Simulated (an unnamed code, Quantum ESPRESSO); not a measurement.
# Surface energy of unrelaxed Pt(110) from the energies of slabs of different thickness

The surface energy of platinum helps to decide which facets a catalyst particle shows. A periodic calculation gives only the total energy of a slab, in which the cost of two faces is buried under the energy of the bulk. We separate the two with a straight line in the number of layers, compare this with the incremental method, and test the line on a slab of 13 layers kept out of the fit.

## From slab energies to a line

Write the energy of an $N$-layer slab as a sum over layers, $E(N)=\sum_j(e_b+\eta_j)$, where $e_b$ is the bulk energy a layer and $\eta_j$ the excess of layer $j$. If the slab is thick enough to be bulk-like inside, the excesses vanish there, and those near each face add up to $\gamma A$, where $A$ is the area of the surface cell. With two equal faces,

$$E(N)=2\gamma A+Ne_b .$$

The approximation is that neither face feels the other. Taking off a chosen energy $e_{\rm ref}$ for each layer gives

$$\Delta E(N)=E(N)-Ne_{\rm ref}=2\gamma A+N(e_b-e_{\rm ref}).$$

The intercept does not depend on $e_{\rm ref}$; the slope $b=e_b-e_{\rm ref}$ takes up any error in that choice.

For $n$ slabs let $X_i=N_i$, $Y_i=\Delta E(N_i)$, $u_i=X_i-\bar X$ and $w_i=Y_i-\bar Y$. We minimise $Q=\sum(Y_i-c-bu_i)^2$. Since $\sum u_i=0$,

$$\frac{\partial Q}{\partial c}=-2\sum(Y_i-c)=0\;\Rightarrow\; c=\bar Y,$$

$$\frac{\partial Q}{\partial b}=-2\sum u_i(w_i-bu_i)=0\;\Rightarrow\; b=\frac{\sum u_iw_i}{\sum u_i^2}=\frac{S_{xy}}{S_{xx}} .$$

At $N=0$ the line gives $2\gamma A=\bar Y-b\bar X$.

## How errors enter

Let the $Y_i$ carry independent errors $\delta_i$ of variance $\sigma^2$. Then $\bar Y$ has variance $\sigma^2/n$ and $b$ has $\sigma^2/S_{xx}$. Their covariance is $\sigma^2\sum u_i/(nS_{xx})=0$, so the variances add:

$$\sigma_a=s\sqrt{\frac1n+\frac{\bar X^2}{S_{xx}}},\qquad
\sigma_{\rm pred}=s\sqrt{1+\frac1n+\frac{(X^*-\bar X)^2}{S_{xx}}} .$$

Here $\sigma_a$ belongs to the intercept, and the extra 1 in $\sigma_{\rm pred}$ is the new slab's own scatter. To estimate $\sigma$, note that the residuals $r_i$ obey

$$\sum r_i^2=\sum\delta_i^2-n\bar\delta^2-\frac{(\sum u_i\delta_i)^2}{S_{xx}},$$

whose mean is $(n-1-1)\sigma^2$. Hence $s^2=\sum r_i^2/(n-2)$.

The incremental method takes the slope from two slabs, $N$ and $M<N$. With $E(N)$ itself held fixed, an error $\delta$ in their energy difference changes $2\gamma A$ by $-N\delta/(N-M)$, which is $-N\delta$ for adjacent thicknesses. Likewise, a separate bulk energy wrong by $\delta$ a layer makes $\gamma$ drift by $-N\delta/2A$ as the slab thickens. This is why the slope is taken from the slabs themselves.

## The fitted line

| quantity | symbol | value | unit | origin |
| --- | --- | --- | --- | --- |
| area of the surface cell (one atom a layer) | $A$ | 10.87 | Å² | from the cell |
| layers of the withheld slab | $N^*$ | 13 | – | setting of the series |
| reference energy a layer, taken off N times to keep the numbers short | $e_{\rm ref}$ | −12523.00 | eV | chosen round value near the bulk energy an atom |
| ΔE at 8 layers (from the table) | $\Delta E_{8}$ | 2632.7 | meV | computed [1] |
| ΔE at 10 layers (from the table) | $\Delta E_{10}$ | 2629.0 | meV | computed [1] |

[1] Computed: unnamed code, plane-wave DFT, PBE, unnamed-code PAW.

Constants: $e$ = 1.6022×10⁻¹⁹ C.

The five fitted energies and their centred products are as follows.

Slab energies less N e_ref; u = N less its mean, w = ΔE less its mean; the sums of the last two columns are S_xx and S_xy (computed: unnamed code, plane-wave DFT, PBE, unnamed-code PAW):

| row | N | ΔE (meV) | u | w | u² | u·w |
| --- | --- | --- | --- | --- | --- | --- |
| 1 | 4 | 2599.5 | −2.6 | −23.94 | 6.760 | 62.24 |
| 2 | 5 | 2611.8 | −1.6 | −11.64 | 2.560 | 18.62 |
| 3 | 6 | 2644.2 | −0.6 | 20.76 | 0.360 | −12.46 |
| 4 | 8 | 2632.7 | 1.4 | 9.26 | 1.960 | 12.96 |
| 5 | 10 | 2629.0 | 3.4 | 5.56 | 11.560 | 18.90 |
| sum | 33 | 13117.2 |  |  | 23.200 | 100.26 |
| mean | 6.6 | 2623.44 |  |  |  |  |

The slope and intercept are

$$b=\frac{100.26}{23.200}=4.322\ \text{meV a layer},$$

$$2\gamma A=2623.44-4.322\times6.6=2594.91\ \text{meV}.$$

Residuals of the line, ΔE less (intercept + slope × N) (arithmetic):

| N | ΔE | line | residual |
| --- | --- | --- | --- |
| 4 | 2599.5 | 2612.20 | −12.70 |
| 5 | 2611.8 | 2616.52 | −4.72 |
| 6 | 2644.2 | 2620.84 | 23.36 |
| 8 | 2632.7 | 2629.49 | 3.21 |
| 10 | 2629.0 | 2638.13 | −9.13 |

Squaring the residuals, adding them, dividing by 3 and taking the root gives the scatter:

$$s=\sqrt{\frac{12.70^2+4.72^2+23.36^2+3.21^2+9.13^2}{3}}=17\ \text{meV}.$$

With $10^{-3}$ eV in a meV, $e$ for the change from eV to J, and $10^{20}$ Å² in a square metre,

$$\gamma=\frac{2594.91\times10^{-3}}{2\times10.87}\times(1.6022\times10^{-19})\times10^{20}=1.91\ \text{J/m}^2 .$$

For each surface atom this is $\gamma A=2594.91\times10^{-3}/2=1.30$ eV. The standard error of $\gamma$ is

$$\sigma_\gamma=17\sqrt{\frac15+\frac{6.6^2}{23.200}}\times\frac{10^{-3}}{2\times10.87}\times(1.6022\times10^{-19})\times10^{20}=0.018\ \text{J/m}^2 .$$

The calculations are deterministic, so $s$ measures the misfit of the law and numerical noise; the standard errors are yardsticks, not probabilities.

A three-layer slab was also computed but not fitted.

Further members of the series, neither fitted nor withheld (too thin for a bulk-like middle) (computed: unnamed code, plane-wave DFT, PBE, unnamed-code PAW):

| N | ΔE (meV) | ΔE less the line (meV) |
| --- | --- | --- |
| 3 | 2630.4 | 22.5 |

It lies above the line, the slabs of 4 and 5 layers below, those of 6 and 8 above, and that of 10 below. This argues for an oscillation rather than a smooth curvature, as expected from electron standing waves across a thin metal film. The Quantum ESPRESSO calculation used for comparison below shows the same peaks at 3 and 6 layers, with a slab of 7 layers low again, which suggests a period near three layers.

The boundary between "too thin" and "thick enough" is not sharp here. On an fcc (110) face an atom has nearest neighbours up to two layers away, so even the fitted four-layer slab has no atom with all twelve. Leaving that slab out would raise the intercept.

## The incremental method

From the two thickest fitted slabs,

$$b_{\rm inc}=\frac{2629.0-2632.7}{10-8}=-1.850\ \text{meV a layer},$$

$$\gamma_{\rm inc}=\frac{[2629.0-10\times(-1.850)]\times10^{-3}}{2\times10.87}\times(1.6022\times10^{-19})\times10^{20}=1.95\ \text{J/m}^2 .$$

This is 0.04 J/m² above the fitted value, about twice $\sigma_\gamma$. The method is unsteady: $\Delta E$ rises by about 12 meV from 4 to 5 layers and by about 32 meV from 5 to 6, then falls by about 12 meV from 6 to 8. The slope thus changes sign with the pair chosen. For the pair used here, an error in the energy difference enters $2\gamma A$ five times over.

## The slab of 13 layers

The line predicts

$$\Delta E^*=2594.91+4.322\times13=2651.1\ \text{meV},$$

$$\sigma_{\rm pred}=17\sqrt{1+\frac15+\frac{(13-6.6)^2}{23.200}}=29\ \text{meV}.$$

| quantity | estimate | reference | unit | estimate less reference |
| --- | --- | --- | --- | --- |
| ΔE of the slab of 13 layers | 2651.1 | 2637.9 (a) | meV | +13 |
| surface energy, against a straight line through slabs of 4 to 8 layers at the same lattice constant in another calculation | 1.91 | 1.94 (b) | J/m² | −0.030 (−1.5 %) |

(a) Full calculation of the withheld slab, by the unnamed code, plane-wave DFT, PBE, unnamed-code PAW.

(b) Full calculation: Quantum ESPRESSO 7.5, plane-wave DFT, PBE, GBRV ultrasoft pseudopotentials.

The prediction is 13 meV above the full calculation of the withheld slab, well within $\sigma_{\rm pred}$, and counts as agreement. It is a weak test of the slope, however: the plain mean of the fitted energies, 2623.44 meV, would have missed by about 14 meV on the other side.

The second reference is a computed surface energy from another code and another kind of pseudopotential, with the same functional. Our value is 0.03 J/m² lower. The choice of thicknesses does not account for the gap: when both lines are drawn through the same four slabs, of 4, 5, 6 and 8 layers, the two calculations still differ by about 0.04 J/m², in the same direction. The difference therefore lies in the calculations themselves, which differ in pseudopotentials and in numerical settings; these results do not separate the two.

## Where the formula holds

The line gives $\gamma\approx1.91$ J/m² for an ideal, static Pt(110) face at this lattice constant. It is not a prediction for a real crystal face. Relaxation lowers $\gamma$, more on an open face such as this than on a close-packed one, and clean Pt(110) is known to reconstruct by losing alternate surface rows. In the other direction, PBE tends to understate the surface energies of metals.

In thickness, the law needs a bulk-like interior. Below that the two faces interact and $\gamma$ loses its separate meaning; somewhat above it, standing waves still move single slabs off the line, with an effect that fades as the film thickens. If the two faces differ, the intercept gives only the sum of their energies. At finite temperature the surface free energy takes the place of $\gamma$, with lattice vibrations and, when hot enough, surface disorder contributing to it.

Measured cost of this study's runs, whether or not they are used above (PBE, Pt):

| program | run | atoms | k-mesh | cutoff | hardware | wall time |
| --- | --- | --- | --- | --- | --- | --- |
| unnamed code | SCF | 1 | 11×15×1 | 420 eV | 2 threads of Arm Neoverse N1, overloaded host | 30 s |
| unnamed code | SCF | 2 | 11×15×1 | 420 eV | 2 threads of Arm Neoverse N1, overloaded host | 53 s |
| unnamed code | SCF | 3 | 11×15×1 | 420 eV | 2 threads of Arm Neoverse N1, overloaded host | 85 s |
| unnamed code | SCF | 4 | 11×15×1 | 420 eV | 2 threads of Arm Neoverse N1, overloaded host | 11 min |
| unnamed code | SCF | 5 | 11×15×1 | 420 eV | 2 threads of Arm Neoverse N1, overloaded host | 12 min |
| unnamed code | SCF | 6 | 11×15×1 | 420 eV | 2 threads of Arm Neoverse N1, shared host | 3.3 min |
| unnamed code | SCF | 8 | 11×15×1 | 420 eV | 2 threads of Arm Neoverse N1, shared host | 5.2 min |
| unnamed code | SCF | 10 | 11×15×1 | 420 eV | 2 threads of Arm Neoverse N1, shared host | 5.5 min |
| unnamed code | SCF | 13 | 11×15×1 | 420 eV | 2 threads of Arm Neoverse N1, shared host | 8 min |
